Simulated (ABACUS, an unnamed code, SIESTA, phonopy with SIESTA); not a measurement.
# Y3Be (Pm-3m): frozen phonons in the unit cell, part 2 of 3

Is this structure of Y3Be (Pm-3m) stable at the zone centre, and do the programs agree?

unnamed code; DFT LDA, scalar-relativistic, plane waves, PAW (first level; the others are named where they enter).

So far. Step 4 (Relaxing the cell and atoms): Little changed from the start: no atom moved by 0.005 Å and no cell edge by 0.1 %. Step 5 (Tight relaxation): The pressure is down to 1.7e-5 GPa, small enough for phonons. The relaxed cell has a = 4.548 Å (conventional setting).

The structure was built from a prototype and need not be the compound's stable phase.

**6. Reference phonons by linear response**

Linear response needs no supercell and no finite shift, so it serves as the reference.

input.yaml reads:

```yaml
crystal:
  lattice:
    - [4.5479110801, 0.0, 0.0]
    - [0.0, 4.5479110801, 0.0]
    - [0.0, 0.0, 4.5479110801]
  atoms:
    - { symbol: Be, position: [0.0, 0.0, 0.0] }
    - { symbol: "Y", position: [0.0, 0.5, 0.5] }
    - { symbol: "Y", position: [0.5, 0.0, 0.5] }
    - { symbol: "Y", position: [0.5, 0.5, 0.0] }
kpoints:
  mp_grid: { grid: [10, 10, 10] }
hamiltonian:
  xc: lda
scf:
  occupations: { method: fermi_dirac, width: 0.1 }
output:
  eigenvalues: true
phonons:
  method: dfpt
```

Launch:

```console
$ dft run input.yaml --threads 2 --pin off --max-ram 5120MiB --backend cpu --events-out ev --progress --plain --runs-dir out
```

Numbers of over 12 decimals in the logs are rounded to 6 here.

Output:

```text
zone centre: on kpoints.mp_grid the ground state, and the responses unless they are solved on pairs of k-points, stand on 216 of the mesh's 1000 k-points, reduced under 8 symmetry operations, with k and −k counted as one. Each operation leaves every solved displacement unchanged or reverses it
[...]
Crystal: 4 atoms, lattice volume = 94.067 Å³
Basis set: ecut = 420 eV, 1839 PW (Γ), exchange–correlation on 64×64×64 points (8 copies of the dense FFT grid, shifted against one another)
Bands: 22, of which v1, the nominal top of the filled ones, is band 18 counted from 1 (17 counted from 0)
Symmetry: 48 space group operations
k-points: 216 of 1000 (irreducible under 8 space group operations)
[...]
SCF iter   1: F=—  HF=-11324.037831 eV  |F-HF|=—  |Δ(HF+E_count)|=         —  Δρ=5.39e-3  dr2=1.59e-2  ethr=1.77e-3  ⟨swp⟩=4.9  Hψ=20226  notcnv=0
[...]
SCF iter   9: F=-11324.032631 eV  HF=-11324.032631 eV  |F-HF|=0.00e0  |Δ(HF+E_count)|=  7.28e-12  Δρ=7.54e-8  dr2=5.80e-12  ethr=1.00e-12  ⟨swp⟩=5.0  Hψ=19494  notcnv=0
SCF 1 converged in 9 iterations: F = -11324.032631 eV  dr2 = 5.80e-12
[...]
DFPT response loops at Γ: preconditioner auto → Kerker (q_TF=auto, 2.314 Å⁻¹) (partly filled bands, converged f_vac=0.000); β = 1.00, the filter's whole step (`scf.mixing.beta` (0.50) is not read by the response loops under this deck's `scf.mixing.preconditioner`; to damp them name `kerker` or `kerker_dos`, under which they read `scf.mixing.beta`, and type it under 1.00, their step now; both keys bind the ground state too); Broyden in place of MSR1
SCF converged after 9 iterations
Free energy (F): -11324.032631 eV
[...]
Internal energy: -11323.875923 eV  (E = F + TS)
E sigma→0 (E₀):  -11323.954277 eV
Entropy (-TS):   -0.156708 eV (-39.177 meV/atom)
Fermi energy:    10.216497 eV
[...]
--- Band table (eV; the first three rows and the last of 216) ---
  k-point 0: bands = [... 14 lower, 9.3361, 9.3361, 9.5750, 9.5750, 9.5750, 11.9344, 11.9344, 11.9344]
  k-point 1: bands = [... 14 lower, 9.2370, 9.4461, 9.6113, 9.6113, 9.6125, 11.8348, 11.8348, 11.9209]
  k-point 2: bands = [... 14 lower, 8.9454, 9.6992, 9.6992, 9.7179, 9.7640, 11.6749, 11.6749, 11.9436]
  k-point 215: bands = [... 14 lower, 8.7344, 8.7344, 10.5265, 10.5265, 10.5265, 12.0949, 12.0949, 12.0949]
--- Phonons (Γ-DFPT): 3 representative perturbations + reference, on 216 of 1000 k-points (Σ response iterations 9) ---
  k mesh reduced under 8 symmetry operations, with k and −k counted as one. Each operation leaves every solved displacement unchanged or reverses it
  ASR residual: 1.952e-4 → 0.000e0 eV/Å²; symmetrization residual: 1.230e-6 eV/Å²
  ASR residual per site (eV/Å²): 4.56e-6 1.95e-4 1.95e-4 1.95e-4
  Γ frequencies (cm⁻¹): 0.00 0.00 0.00 59.87 59.87 59.87 177.01 177.01 177.01 222.87 222.87 222.87
  non-analytic LO–TO correction: not included (Born effective charges unavailable; polar crystals: no LO–TO splitting at Γ)
```

Wall time 40 s (2 threads of Intel Xeon 6975P-C (Granite Rapids), shared host); peak memory 1.7 GiB; 77 s of CPU time.

Worked out from the results:

* sum-rule residual before enforcement: 1.95e-4 eV/Å²
* highest optical zone-centre mode (no LO-TO term): 222.9 cm⁻¹
* lowest optical zone-centre mode: 59.87 cm⁻¹

No LO-TO term; unit eigenvectors of the mass-weighted matrix. The modes at Γ (shares of kinetic energy by element, %):

| mode | frequency (cm⁻¹) | symmetry | Be % | Y % |
| --- | --- | --- | --- | --- |
| 1 | 0.0 | T1u | 3 | 97 |
| 2 | 0.0 | T1u | 3 | 97 |
| 3 | 0.0 | T1u | 3 | 97 |
| 4 | 59.9 | T2u | 0 | 100 |
| 5 | 59.9 | T2u | 0 | 100 |
| 6 | 59.9 | T2u | 0 | 100 |
| 7 | 177.0 | T1u | 35 | 65 |
| 8 | 177.0 | T1u | 35 | 65 |
| 9 | 177.0 | T1u | 35 | 65 |
| 10 | 222.9 | T1u | 61 | 39 |
| 11 | 222.9 | T1u | 61 | 39 |
| 12 | 222.9 | T1u | 61 | 39 |

Displacements in mode 5 (59.9 cm⁻¹), the largest set to 1:
```
Be1  0.00  0.00  0.00
Y2   0.00  0.00  1.00
Y3   0.40  0.00 -1.00
Y4  -0.40  0.00  0.00
```

Displacements in mode 11 (222.9 cm⁻¹), the largest set to 1:
```
Be1  0.00  0.32  1.00
Y2   0.00  0.02  0.07
Y3   0.00 -0.07  0.07
Y4   0.00  0.02 -0.23
```

The lowest optical mode at Γ lies at 60 cm⁻¹.

**7. Relaxing the cell, ABACUS LDA**

A level has its own equilibrium cell, which is sought here; levels that aren't relaxed below take the first one's cell. Plane waves with PseudoDojo NC potentials: the basis doesn't move with the atoms and converges with the cutoff.

This step: DFT LDA, scalar-relativistic, plane waves, PseudoDojo norm-conserving pseudopotentials (ABACUS 3.10.1).

relax.py reads:

```python
import os
import numpy as np
from ase.io import read, write
import re
import subprocess
from ase.calculators.calculator import Calculator, all_changes
from ase.data import atomic_masses, atomic_numbers
from ase.units import Bohr, GPa
from ase.constraints import FixSymmetry
from ase.optimize import BFGS
from ase.filters import FrechetCellFilter

INPUT = """INPUT_PARAMETERS
calculation scf
basis_type pw
dft_functional lda
ecutwfc 92.0
pseudo_dir ../pseudo
smearing_method fd
smearing_sigma 0.00735
scf_thr 1e-10
scf_nmax 200
mixing_type broyden
mixing_beta 0.5
symmetry 1
cal_force 1
cal_stress 1
"""
KPT = "K_POINTS\n0\nGamma\n10 10 10 0 0 0\n"


class Abacus(Calculator):
    implemented_properties = ['energy', 'free_energy', 'forces', 'stress']

    def calculate(self, atoms=None, properties=None, system_changes=all_changes):
        super().calculate(atoms, properties, system_changes)
        a, d = self.atoms, self.directory
        elements = list(dict.fromkeys(a.symbols))
        stru = 'ATOMIC_SPECIES\n' + ''.join(f'{e} {atomic_masses[atomic_numbers[e]]:.4f} {e}.upf\n' for e in elements)
        stru += f'\nLATTICE_CONSTANT\n{1 / Bohr:.10f}\n\nLATTICE_VECTORS\n' + ''.join('%.10f %.10f %.10f\n' % tuple(v) for v in a.cell)
        stru += '\nATOMIC_POSITIONS\nDirect\n'
        for e in elements:
            x = a.get_scaled_positions(wrap=False)[a.symbols == e]
            stru += f'\n{e}\n0.0\n{len(x)}\n' + ''.join('%.10f %.10f %.10f 1 1 1\n' % tuple(v) for v in x)
        os.makedirs(d, exist_ok=True)
        for name, text in (('INPUT', INPUT), ('KPT', KPT), ('STRU', stru)):
            open(f'{d}/{name}', 'w').write(text)
        subprocess.run('abacus > abacus.out', shell=True, cwd=d, check=True)
        log = open(f'{d}/OUT.ABACUS/running_scf.log').read()
        if 'convergence has not been achieved' in log:
            raise RuntimeError('SCF not converged')
        rows = lambda head, n, k: np.array([l.split()[-3:] for l in log.split(head)[-1].split('\n') if len(l.split()) == k and re.search(r'\d\.\d', l)][:n], float)
        self.results['energy'] = self.results['free_energy'] = float(re.findall(r'!FINAL_ETOT_IS\s+(\S+)', log)[-1])
        self.results['forces'] = rows('TOTAL-FORCE (eV/Angstrom)', len(a), 4)
        if 'TOTAL-STRESS' in log:
            self.results['stress'] = -rows('TOTAL-STRESS (KBAR)', 3, 3).flat[[0, 4, 8, 5, 2, 1]] * 0.1 * GPa


def calculator(label):
    return Abacus(directory=label)

atoms = read('POSCAR')
atoms.set_constraint(FixSymmetry(atoms, symprec=1e-3))
atoms.calc = calculator('relax')
opt = BFGS(FrechetCellFilter(atoms), trajectory='relax.traj')
if not opt.run(fmax=0.002, steps=80):
    raise RuntimeError('relaxation not converged')
print('cell', atoms.cell.cellpar().round(4), 'volume per atom', round(atoms.get_volume() / len(atoms), 4))
```

POSCAR reads:

```
Be Y 
 1.0000000000000000
     4.5479110801389249   -0.0000000000000000    0.0000000000000000
    -0.0000000000000000    4.5479110801389249   -0.0000000000000000
    -0.0000000000000000   -0.0000000000000000    4.5479110801389249
 Be  Y  
   1   3
Direct
 -0.0000000000000000 -0.0000000000000000 -0.0000000000000000
 -0.0000000000000000  0.5000000000000000  0.5000000000000000
  0.5000000000000000 -0.0000000000000000  0.5000000000000000
  0.5000000000000000  0.5000000000000000 -0.0000000000000000
```

Launch:

```console
$ OMP_NUM_THREADS=2 python relax.py
```

Output:

```text
Info: Local MPI proc number: 1,OpenMP thread number: 2,Total thread number: 2,Local thread limit: 192
Info: Local MPI proc number: 1,OpenMP thread number: 2,Total thread number: 2,Local thread limit: 192
```

The run was cut off at its time limit.

The time allotted to this level ran out, so this level gives no phonons.

**8. Displaced cells, SIESTA LDA DZP**

At the zone centre all cells move alike, so single atoms of the unit cell are moved, by 0.03 Å along the few directions that symmetry leaves unlike. Strictly confined atomic orbitals (DZP) keep the basis small; forces then carry an error of the basis and a ripple from the real-space grid.

This step: DFT LDA, numerical atomic orbitals (DZP), PseudoDojo norm-conserving pseudopotentials converted to PSML (SIESTA 5.4.2).

forces.py reads:

```python
import os
import numpy as np
from ase.io import read, write
from ase.units import Rydberg
from ase.calculators.siesta import Siesta
from ase.calculators.siesta.parameters import Species
from glob import glob

def calculator(label):
    return Siesta(label='siesta', directory=label, command='mpirun -n 2 siesta < PREFIX.fdf > PREFIX.out', xc='PW92', basis_set='DZP',
                  energy_shift=0.02 * Rydberg, mesh_cutoff=800 * Rydberg, spin='non-polarized', pseudo_path=os.path.abspath('pseudo'), symlink_pseudos=True,
                  species=[Species(symbol=e, basis_set='DZP', pseudopotential=e + '.psml') for e in ['Be', 'Y']],
                  fdf_arguments={'kgrid.MonkhorstPack': ['10 0 0 0.0', '0 10 0 0.0', '0 0 10 0.0'], 'SCF.DM.Tolerance': 1e-6, 'MaxSCFIterations': 200, 'SCF.MustConverge': True,
                                 'ElectronicTemperature': '0.1 eV', 'SCF.Mixer.Weight': 0.2, 'SCF.Mixer.History': 8, 'Diag.ParallelOverK': True, 'PAO.Polarization.NonPerturbative': True,
                                 'Grid.CellSampling': ['0.5 0.5 0.0', '0.5 0.0 0.5', '0.0 0.5 0.5']})

forces = []
for name in sorted(glob('POSCAR-*')):
    atoms = read(name, format='vasp')
    atoms.calc = calculator(name.replace('POSCAR', 'disp'))
    forces.append(atoms.get_forces())
    print(name, 'energy', round(atoms.get_potential_energy(), 6), 'eV  largest force', round(float(abs(forces[-1]).max()), 5), 'eV/A', flush=True)
np.save('forces.npy', np.array(forces))
```

POSCAR is that of step 7.

displace.py reads:

```python
import phonopy
from phonopy.interface.calculator import read_crystal_structure, write_supercells_with_displacements

cell, info = read_crystal_structure('POSCAR', interface_mode='vasp')
ph = phonopy.Phonopy(cell, supercell_matrix=[1, 1, 1], primitive_matrix='P')
ph.generate_displacements(distance=0.03)
write_supercells_with_displacements('vasp', ph.supercell, ph.supercells_with_displacements)
ph.save('phonopy_disp.yaml')
print(len(ph.supercells_with_displacements), 'displaced supercells of', len(ph.supercell), 'atoms')
```

Launch:

```console
$ python displace.py
$ python forces.py
```

Output:

```text
POSCAR-001 energy -3706.337492 eV  largest force 0.06766 eV/A
POSCAR-002 energy -3706.336043 eV  largest force 0.18067 eV/A
```

Worked out from the results:

```yaml
net_force_left_over_by_displaced_cell: 7.80e-4, 2.80e-4 eV/Å
```

The largest force components lie between 0.068 and 0.18 eV/Å.

[end of part 2 of 3]

[Host names and launcher messages were left out of these logs when they were recorded.]

[Logs are printed without paths, hosts, clocks, repeated set-up lines and the standing remarks that a program may print on its own settings, such as how far it seeks lower states.]

[Hosts, paths, dates, database ids (printed as entryN), source tags and the programs' standing remarks are cut or masked in the printed files.]
